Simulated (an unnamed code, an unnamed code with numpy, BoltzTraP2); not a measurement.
# La2AsN (invented, CuAu-ordered zincblende type): band edges, effective masses and transport, part 2 of 2

Aim: where do the bands of La2AsN (invented, CuAu-ordered zincblende type) have their extrema, how heavy are electrons and holes, and what Seebeck coefficient follows?

unnamed code; DFT PBE, scalar-relativistic, plane waves, PAW.

So far, gap on the ground-state mesh (eV): step 2 (a first look on a coarse mesh) 0.613; step 4 (relaxation) 0.352; step 5 (tight relaxation) 0.365; step 6 (bands over the whole zone) 0.365; step 9 (curvature at the band edges) 0.365.

## 10. Boltzmann transport at constant relaxation time

The bands are interpolated by star functions and summed on a fine mesh. With rigid bands and one relaxation time τ, the Seebeck coefficient is free of τ and the conductivities scale with it.

This step: DFT PBE, scalar-relativistic, plane waves, PAW (unnamed code with numpy post-processing).

This step gave:

```
hole density-of-states mass at 300 K     : 1.33 m_e, all valleys
electron density-of-states mass at 300 K : 0.324 m_e, all valleys; rough where light
gap used                                 : 0.3646 eV
```

Rigid bands, constant relaxation time; rows that the mesh does not resolve are left out; y agrees with x. Transport, by row, the first 40 of 48 rows:

| T (K) | doping (cm^-3, + holes) | mu - E_VBM (eV) | S x (uV/K) | S z (uV/K) | sigma/tau x (1/(Ω m s)) | sigma/tau z (1/(Ω m s)) | kappa_e/tau x (W/(m K s)) | kappa_e/tau z (W/(m K s)) | S² sigma/tau x (W/(m K² s)) | S² sigma/tau z (W/(m K² s)) | R_H, B along z (cm³/C) | Lorenz number (1e-8 V²/K²) | conductivity mass (m_e) | minority/majority carriers | mean S with tau ~ 1/DOS (uV/K) |
| --- | --- | --- | --- | --- | --- | --- | --- | --- | --- | --- | --- | --- | --- | --- | --- |
| 300 | -1.00e21 | 0.8298 | -27.7 | -31.7 | 1.64e19 | 4.86e19 | 1.24e14 | 3.52e14 | 1.25e10 | 4.88e10 | -0.00751 | 2.46 | 1.04 | 4.40e-16 | 1 |
| 300 | -3.00e20 | 0.653 | -38.3 | -55.9 | 7.61e18 | 1.76e19 | 5.59e13 | 1.27e14 | 1.12e10 | 5.49e10 | -0.0158 | 2.43 | 0.773 | 1.40e-12 | -4.2 |
| 300 | -1.00e20 | 0.5425 | -51.2 | -77.7 | 4.01e18 | 6.51e18 | 2.78e13 | 4.86e13 | 1.05e10 | 3.93e10 | -0.0582 | 2.39 | 0.582 | 3.00e-10 | -4.2 |
| 300 | -3.00e19 | 0.4543 | -94.6 | -116.9 | 1.74e18 | 2.15e18 | 1.07e13 | 1.52e13 | 1.55e10 | 2.94e10 | -0.212 | 2.17 | 0.451 | 3.00e-8 | -44.2 |
| 300 | -1.00e19 | 0.4005 | -160.6 | -179.3 | 6.82e17 | 7.60e17 | 3.82e12 | 5.01e12 | 1.76e10 | 2.45e10 | -0.641 | 1.99 | 0.398 | 7.20e-7 | -106.8 |
| 300 | -3.00e18 | 0.3585 | -251.2 | -268 | 2.20e17 | 2.35e17 | 1.17e12 | 1.49e12 | 1.39e10 | 1.69e10 | -2.14 | 1.89 | 0.376 | 1.20e-5 | -194.8 |
| 300 | -1.00e18 | 0.3267 | -341.4 | -357.6 | 7.49e16 | 7.91e16 | 3.94e11 | 4.96e11 | 8.73e9 | 1.01e10 | -6.42 | 1.87 | 0.369 | 1.20e-4 | -284.2 |
| 300 | -1.00e17 | 0.2659 | -527.3 | -544.6 | 7.71e15 | 8.10e15 | 7.57e10 | 8.21e10 | 2.14e9 | 2.40e9 | -62.5 | 3.31 | 0.364 | 0.013 | -478.1 |
| 300 | 1.00e17 | 0.1535 | 677.3 | 671.9 | 3.58e15 | 3.15e15 | 9.71e10 | 1.02e11 | 1.64e9 | 1.42e9 | 69 | 9.6 | 0.831 | 0.013 | 357.5 |
| 300 | 1.00e18 | 0.0941 | 525.3 | 529.3 | 3.43e16 | 3.00e16 | 1.95e11 | 1.93e11 | 9.47e9 | 8.42e9 | 7.79 | 1.97 | 0.856 | 1.30e-4 | 465.9 |
| 300 | 3.00e18 | 0.0652 | 431.5 | 435.8 | 1.03e17 | 9.00e16 | 5.65e11 | 5.58e11 | 1.91e10 | 1.71e10 | 2.59 | 1.9 | 0.858 | 1.40e-5 | 375.3 |
| 300 | 1.00e19 | 0.0325 | 329.3 | 334.2 | 3.42e17 | 2.98e17 | 1.89e12 | 1.86e12 | 3.70e10 | 3.33e10 | 0.773 | 1.91 | 0.861 | 1.20e-6 | 273.7 |
| 300 | 3.00e19 | -3.00e-4 | 238.9 | 245.4 | 1.01e18 | 8.84e17 | 5.74e12 | 5.67e12 | 5.77e10 | 5.32e10 | 0.254 | 1.97 | 0.872 | 1.10e-7 | 184.1 |
| 300 | 1.00e20 | -0.0456 | 149.9 | 160.4 | 3.21e18 | 2.84e18 | 1.96e13 | 1.96e13 | 7.21e10 | 7.32e10 | 0.0732 | 2.12 | 0.913 | 6.00e-9 | 96.7 |
| 300 | 3.00e20 | -0.1061 | 91.2 | 106.7 | 8.41e18 | 8.06e18 | 5.84e13 | 6.09e13 | 7.00e10 | 9.17e10 | 0.0234 | 2.38 | 1.02 | 1.90e-10 | 37.8 |
| 300 | 1.00e21 | -0.1977 | 68 | 81.8 | 2.11e19 | 2.44e19 | 1.61e14 | 1.87e14 | 9.76e10 | 1.63e11 | 0.00667 | 2.55 | 1.27 | 1.70e-12 | -12.8 |
| 600 | -1.00e21 | 0.814 | -68.1 | -63.9 | 1.65e19 | 4.67e19 | 2.84e14 | 6.50e14 | 7.65e10 | 1.91e11 | -0.00647 | 2.55 | 1.06 | 2.00e-8 | -0.4 |
| 600 | -3.00e20 | 0.6341 | -78 | -104.7 | 7.30e18 | 1.70e19 | 1.08e14 | 2.38e14 | 4.44e10 | 1.86e11 | -0.0188 | 2.4 | 0.804 | 2.10e-6 | -11.2 |
| 600 | -1.00e20 | 0.5151 | -109.8 | -149.8 | 3.52e18 | 6.24e18 | 4.68e13 | 9.18e13 | 4.24e10 | 1.40e11 | -0.0636 | 2.33 | 0.637 | 6.40e-5 | -36.3 |
| 600 | -3.00e19 | 0.4168 | -174.5 | -215.8 | 1.38e18 | 2.01e18 | 1.69e13 | 3.05e13 | 4.19e10 | 9.35e10 | -0.225 | 2.25 | 0.533 | 0.0014 | -104.2 |
| 600 | -1.00e19 | 0.3468 | -245.4 | -287.3 | 5.22e17 | 7.05e17 | 8.68e12 | 1.35e13 | 3.14e10 | 5.82e10 | -0.661 | 2.94 | 0.491 | 0.016 | -183.6 |
| 600 | -3.00e18 | 0.2869 | -266.4 | -320.2 | 2.01e17 | 2.60e17 | 1.08e13 | 1.34e13 | 1.43e10 | 2.67e10 | -1.61 | 8.78 | - | 0.15 | -263 |
| 600 | -1.00e18 | 0.2555 | -182.8 | -256.1 | 1.32e17 | 1.64e17 | 1.50e13 | 1.80e13 | 4.40e9 | 1.07e10 | -1.93 | 18.7 | - | 0.49 | -295.8 |
| 600 | -1.00e17 | 0.2388 | -85.8 | -170.1 | 1.14e17 | 1.36e17 | 1.71e13 | 2.09e13 | 8.37e8 | 3.95e9 | -1.64 | 25.2 | - | 0.93 | -302.8 |
| 600 | 1.00e17 | 0.235 | -59 | -144.9 | 1.11e17 | 1.32e17 | 1.75e13 | 2.14e13 | 3.86e8 | 2.77e9 | -1.51 | 26.5 | - | 0.93 | -302.6 |
| 600 | 1.00e18 | 0.2185 | 71.6 | -14.3 | 1.06e17 | 1.21e17 | 1.82e13 | 2.32e13 | 5.45e8 | 24900000 | -0.751 | 29.8 | - | 0.5 | -290.7 |
| 600 | 3.00e18 | 0.1882 | 290.5 | 238.6 | 1.26e17 | 1.32e17 | 1.60e13 | 2.16e13 | 1.06e10 | 7.53e9 | 0.561 | 23.3 | - | 0.15 | -199.4 |
| 600 | 1.00e19 | 0.133 | 406.9 | 416.1 | 2.84e17 | 2.82e17 | 9.90e12 | 1.34e13 | 4.71e10 | 4.88e10 | 0.652 | 6.5 | 1.01 | 0.019 | 133.4 |
| 600 | 3.00e19 | 0.075 | 349.1 | 371.4 | 8.04e17 | 7.92e17 | 1.23e13 | 1.51e13 | 9.79e10 | 1.09e11 | 0.25 | 2.76 | 1.06 | 0.0021 | 235.8 |
| 600 | 1.00e20 | 0.006 | 257.5 | 282.3 | 2.57e18 | 2.58e18 | 3.38e13 | 3.99e13 | 1.70e11 | 2.05e11 | 0.0755 | 2.32 | 1.1 | 1.60e-4 | 169.4 |
| 600 | 3.00e20 | -0.067 | 183.6 | 209.1 | 7.02e18 | 7.42e18 | 9.45e13 | 1.12e14 | 2.37e11 | 3.25e11 | 0.0246 | 2.34 | 1.18 | 1.30e-5 | 92.5 |
| 600 | 1.00e21 | -0.1656 | 126.7 | 148.7 | 1.90e19 | 2.26e19 | 2.53e14 | 3.14e14 | 3.05e11 | 5.00e11 | 0.00705 | 2.25 | 1.39 | 5.90e-7 | 27.4 |
| 900 | -1.00e21 | 0.7866 | -107.7 | -93.4 | 1.66e19 | 4.34e19 | 4.25e14 | 8.31e14 | 1.93e11 | 3.78e11 | -0.00557 | 2.44 | 1.1 | 1.30e-5 | -4.9 |
| 900 | -3.00e20 | 0.6014 | -125.3 | -147.8 | 6.83e18 | 1.59e19 | 1.68e14 | 3.21e14 | 1.07e11 | 3.47e11 | -0.0207 | 2.47 | 0.859 | 4.90e-4 | -29.8 |
| 900 | -1.00e20 | 0.4713 | -165.2 | -206.3 | 3.02e18 | 5.85e18 | 7.71e13 | 1.38e14 | 8.25e10 | 2.49e11 | -0.0674 | 2.73 | 0.716 | 0.0077 | -77.1 |
| 900 | -3.00e19 | 0.3628 | -194.6 | -252.8 | 1.23e18 | 2.08e18 | 6.61e13 | 1.00e14 | 4.66e10 | 1.33e11 | -0.189 | 5.67 | - | 0.095 | -148 |
| 900 | -1.00e19 | 0.3035 | -135 | -217 | 7.60e17 | 1.19e18 | 8.93e13 | 1.30e14 | 1.38e10 | 5.59e10 | -0.253 | 12.7 | - | 0.4 | -189.3 |
| 900 | -3.00e18 | 0.278 | -66 | -160 | 6.57e17 | 9.79e17 | 1.01e14 | 1.49e14 | 2.87e9 | 2.51e10 | -0.224 | 17 | - | 0.76 | -201.5 |
| 900 | -1.00e18 | 0.2706 | -40.4 | -136.9 | 6.38e17 | 9.35e17 | 1.04e14 | 1.55e14 | 1.04e9 | 1.75e10 | -0.205 | 18.3 | - | 0.91 | -204 |
| 900 | -1.00e17 | 0.2673 | -28.2 | -125.6 | 6.31e17 | 9.18e17 | 1.05e14 | 1.57e14 | 5.01e8 | 1.45e10 | -0.195 | 18.8 | - | 0.99 | -204.7 |

Mean of the diagonal. Table of Seebeck coefficient by p-type doping:

```
p-type doping (cm^-3)  300 K (μV/K)  600 K (μV/K)  900 K (μV/K)
               1.0e17           676         -87.6         -57.9
               1.0e18           527            43         -45.5
               3.0e18           433           273         -16.8
               1.0e19           331           410          86.7
               3.0e19           241           356           272
               1.0e20           153           266           323
               3.0e20          96.4           192           258
               1.0e21          72.6           134           180
```

The density of states has structure finer than the step of the table below, so its rows give means over 0.1 eV, whole bins alone (the curve runs from -1.5 to 1.86 eV). Peaks (eV: height): -1.42: 8.68, -1.18: 11.2, -0.58: 10.3, 1.14: 4.57, 1.46: 3.98.

Density of states against energy, zero at the valence-band maximum; means over each step:

```
energy (eV)  density of states (states/eV/cell)
       -1.4                                6.51
       -1.3                                5.73
       -1.2                                8.50
       -1.1                                5.71
       -1.0                                5.12
       -0.9                                4.30
       -0.8                                5.06
       -0.7                                6.09
       -0.6                                8.18
       -0.5                                4.97
       -0.4                                4.59
       -0.3                                3.33
       -0.2                                1.47
       -0.1                               0.466
        0.0                              0.0903
        0.1                                   0
        0.2                                   0
        0.3                              1.0e-4
        0.4                              0.0259
        0.5                              0.0899
        0.6                               0.210
        0.7                               0.378
        0.8                               0.568
        0.9                               0.907
        1.0                                1.53
        1.1                                2.78
        1.2                                3.74
        1.3                                2.71
        1.4                                2.89
        1.5                                2.59
        1.6                               0.839
        1.7                               0.536
        1.8                               0.238
```

The hot, lightly doped rows show conduction by both carriers. Its onset is set by the gap, which a semilocal level does not get right.

Settings: bands on 14×14×10 points, 1385 star functions (5 a point), sums on 81×81×60; no shift of the gap.

The thermal density-of-states mass of electrons, 0.32 mₑ, differs from 0.28 mₑ from the curvature and the valley count: higher valleys or non-parabolic bands add states within kT.

## 11. The same bands in BoltzTraP2

BoltzTraP2 reads the same dense bands, as an independent check.

This step: DFT PBE, scalar-relativistic, plane waves, PAW; rigid bands, constant relaxation time (BoltzTraP2 26.3.1).

On the command line:

```
$ btp2 -vv -n 2 interpolate -m 3 -e -0.1 -E 0.1 boltztrap.boltztrap
$ btp2 -vv -n 2 integrate interpolation.bt2 200:900:200
```

Run time: 4.8 s. Hardware: 2 threads of AMD EPYC 7R43, shared host; peak memory 0.67 GiB; 5.3 s of CPU time.

Resolved: 1.6 or more steps of the interpolation mesh to the thermal or Fermi wavevector, and some 400 points in the thermal shell; interpolated between the rows of .condtens and .halltens to the stated doping; y agrees with x. Transport, by row, the first 40 of 48 rows:

| T (K) | doping (cm^-3, + holes) | mu - E_VBM (eV) | S x (uV/K) | S z (uV/K) | sigma/tau x (1/(Ω m s)) | sigma/tau z (1/(Ω m s)) | kappa_e/tau x (W/(m K s)) | kappa_e/tau z (W/(m K s)) | R_H xyz, B along z (cm³/C) | resolved by the mesh |
| --- | --- | --- | --- | --- | --- | --- | --- | --- | --- | --- |
| 200 | -1.00e21 | 0.8333 | -19.6 | -26.7 | 1.58e19 | 4.94e19 | 8.37e13 | 2.35e14 | -0.00777 | no |
| 200 | -3.00e20 | 0.6567 | -27.1 | -33.3 | 7.70e18 | 1.76e19 | 3.72e13 | 8.70e13 | -0.0151 | no |
| 200 | -1.00e20 | 0.5475 | -29.4 | -52.6 | 4.21e18 | 6.10e18 | 1.87e13 | 3.25e13 | -0.0565 | no |
| 200 | -3.00e19 | 0.4607 | -71.5 | -102.5 | 1.76e18 | 2.13e18 | 8.17e12 | 9.87e12 | -0.217 | no |
| 200 | -1.00e19 | 0.4081 | -107.3 | -110.6 | 7.43e17 | 7.87e17 | 2.86e12 | 3.55e12 | -0.636 | no |
| 200 | -1.00e18 | 0.3506 | -300.8 | -301.1 | 8.11e16 | 8.69e16 | 2.31e11 | 2.67e11 | -6.46 | no |
| 200 | 1.00e18 | 0.0515 | 487.8 | 465.1 | 3.34e16 | 3.15e16 | 1.09e11 | 1.27e11 | 8.18 | no |
| 200 | 1.00e19 | 0.0088 | 287.2 | 271.9 | 3.48e17 | 3.12e17 | 1.16e12 | 1.31e12 | 0.799 | no |
| 200 | 3.00e19 | -0.0163 | 191.2 | 191.2 | 1.09e18 | 9.13e17 | 3.84e12 | 3.95e12 | 0.258 | no |
| 200 | 1.00e20 | -0.0551 | 104.4 | 116.6 | 3.42e18 | 2.98e18 | 1.45e13 | 1.31e13 | 0.0727 | no |
| 200 | 3.00e20 | -0.1123 | 61 | 63.2 | 8.92e18 | 8.33e18 | 3.84e13 | 4.02e13 | 0.0226 | no |
| 200 | 1.00e21 | -0.2055 | 45.6 | 51.6 | 2.20e19 | 2.44e19 | 1.08e14 | 1.32e14 | 0.00644 | no |
| 400 | -1.00e21 | 0.8263 | -40.9 | -43.9 | 1.63e19 | 4.82e19 | 1.75e14 | 4.59e14 | -0.00716 | yes |
| 400 | -3.00e20 | 0.6483 | -51.5 | -72.2 | 7.54e18 | 1.74e19 | 7.32e13 | 1.67e14 | -0.017 | no |
| 400 | -1.00e20 | 0.5352 | -69.6 | -102.2 | 3.86e18 | 6.31e18 | 3.49e13 | 6.58e13 | -0.0599 | no |
| 400 | -3.00e19 | 0.444 | -123.5 | -152.7 | 1.60e18 | 2.10e18 | 1.28e13 | 1.98e13 | -0.219 | no |
| 400 | -1.00e19 | 0.3847 | -193.3 | -218.5 | 6.17e17 | 7.34e17 | 4.58e12 | 6.90e12 | -0.667 | no |
| 400 | -1.00e18 | 0.2943 | -372.9 | -394.5 | 6.79e16 | 7.80e16 | 7.28e11 | 9.42e11 | -6.49 | no |
| 400 | 1.00e18 | 0.1415 | 536 | 536.5 | 3.32e16 | 3.05e16 | 8.27e11 | 9.63e11 | 6.78 | yes |
| 400 | 1.00e19 | 0.0609 | 373.2 | 384.2 | 3.18e17 | 2.90e17 | 2.48e12 | 2.71e12 | 0.756 | yes |
| 400 | 3.00e19 | 0.0195 | 281.5 | 294.6 | 9.47e17 | 8.64e17 | 7.41e12 | 7.98e12 | 0.25 | yes |
| 400 | 1.00e20 | -0.0331 | 188.7 | 204.9 | 3.01e18 | 2.81e18 | 2.52e13 | 2.69e13 | 0.0734 | yes |
| 400 | 3.00e20 | -0.0964 | 123.9 | 141.9 | 7.99e18 | 7.98e18 | 7.41e13 | 8.23e13 | 0.0238 | no |
| 400 | 1.00e21 | -0.1883 | 89.5 | 105.8 | 2.05e19 | 2.38e19 | 2.02e14 | 2.42e14 | 0.00678 | yes |
| 600 | -1.00e21 | 0.8143 | -68.5 | -64.3 | 1.65e19 | 4.67e19 | 2.85e14 | 6.50e14 | -0.00644 | yes |
| 600 | -3.00e20 | 0.6343 | -78.4 | -104.9 | 7.30e18 | 1.70e19 | 1.08e14 | 2.37e14 | -0.0189 | yes |
| 600 | -1.00e20 | 0.5151 | -109.7 | -149.4 | 3.51e18 | 6.19e18 | 4.69e13 | 9.27e13 | -0.0638 | no |
| 600 | -3.00e19 | 0.4161 | -174 | -214.1 | 1.37e18 | 2.00e18 | 1.70e13 | 3.07e13 | -0.228 | yes |
| 600 | -1.00e19 | 0.3458 | -243.9 | -284.4 | 5.20e17 | 7.05e17 | 8.76e12 | 1.37e13 | -0.67 | yes |
| 600 | -1.00e18 | 0.2549 | -180.4 | -251.5 | 1.33e17 | 1.66e17 | 1.50e13 | 1.81e13 | -1.93 | no |
| 600 | 1.00e18 | 0.2178 | 72.8 | -11.3 | 1.07e17 | 1.23e17 | 1.83e13 | 2.33e13 | -0.758 | no |
| 600 | 1.00e19 | 0.1326 | 407.2 | 415.3 | 2.85e17 | 2.85e17 | 9.94e12 | 1.35e13 | 0.648 | yes |
| 600 | 3.00e19 | 0.0746 | 349.6 | 370.9 | 8.04e17 | 7.99e17 | 1.23e13 | 1.52e13 | 0.249 | yes |
| 600 | 1.00e20 | 0.0057 | 257.9 | 281.7 | 2.57e18 | 2.60e18 | 3.38e13 | 3.99e13 | 0.0754 | yes |
| 600 | 3.00e20 | -0.0671 | 183.8 | 208.2 | 7.02e18 | 7.47e18 | 9.44e13 | 1.13e14 | 0.0247 | yes |
| 600 | 1.00e21 | -0.1655 | 127 | 148.5 | 1.90e19 | 2.26e19 | 2.53e14 | 3.15e14 | 0.00706 | yes |
| 800 | -1.00e21 | 0.7971 | -95.7 | -84.2 | 1.66e19 | 4.46e19 | 3.86e14 | 7.86e14 | -0.00581 | yes |
| 800 | -3.00e20 | 0.614 | -109.3 | -134.4 | 6.99e18 | 1.63e19 | 1.47e14 | 2.96e14 | -0.0203 | yes |
| 800 | -1.00e20 | 0.4875 | -148.3 | -189.8 | 3.16e18 | 5.95e18 | 6.24e13 | 1.19e14 | -0.0672 | yes |
| 800 | -3.00e19 | 0.3798 | -203.3 | -253.3 | 1.21e18 | 1.97e18 | 3.59e13 | 5.83e13 | -0.22 | yes |

Where its mesh resolves the carriers it lies within 2 µV/K of the own sums, in the mean over directions.

## 12. What came out

```
gap                                                      : 0.365 eV, direct
valence-band maximum                                     : Γ
conduction-band minimum                                  : Γ
electron masses (mₑ)                                     : 0.256, 0.256, 0.319
hole masses along [100], from the top branch down (mₑ)   : 1.68, 0.241
hole masses along [001], from the top branch down (mₑ)   : 0.814, 0.814
Seebeck coefficient at 300 K, n-type 1e19 cm⁻³ (x, y, z) : -161, -161, -179 µV/K
Seebeck coefficient at 300 K, p-type 1e19 cm⁻³ (x, y, z) : 329, 329, 334 µV/K
```

La2AsN (invented, CuAu-ordered zincblende type) has a direct gap of 0.36 eV at this level, from Γ to Γ, with conductivity masses of 0.27 mₑ (from the curvature) for electrons and 0.86 mₑ (thermal average) for holes. The thermal electron mass at 300 K is 0.37 mₑ, far from the curvature value, so the band is not a simple parabola over kT or further valleys take part. The valence top is 2-fold degenerate, so holes have several branches whose masses depend on direction. At 1e20 cm⁻³ and 300 K the power factor over τ is larger for holes, by a factor of 3.6; equal relaxation times are assumed, which favours heavy bands. At low doping and high temperature, carriers excited across this gap cut the Seebeck coefficient and raise the Lorenz number. BoltzTraP2 and the finer own interpolation differ by 0 µV/K in the median over 9 shared points, 2 at most. Semilocal functionals usually give gaps that are too small, and light masses that are too light along with them. Spin–orbit coupling is left out, which can shift and split bands of the heavier elements. The structure was built on a prototype and is not known to exist; its stability against other structures was not tested. Heavy hole masses rest on level differences of a few meV, which the changing plane-wave count disturbs at this cutoff; they can be off by a quarter.

[Launcher and loader lines and one remark on files are left out of these logs.]

[Logs are printed without paths, hosts, clocks, repeated set-up lines and the standing remarks that a program may print on its own settings, such as how far it seeks lower states.]

[Hosts, paths, dates, database ids (printed as entryN), source tags and the programs' standing remarks are cut or masked in the printed files.]
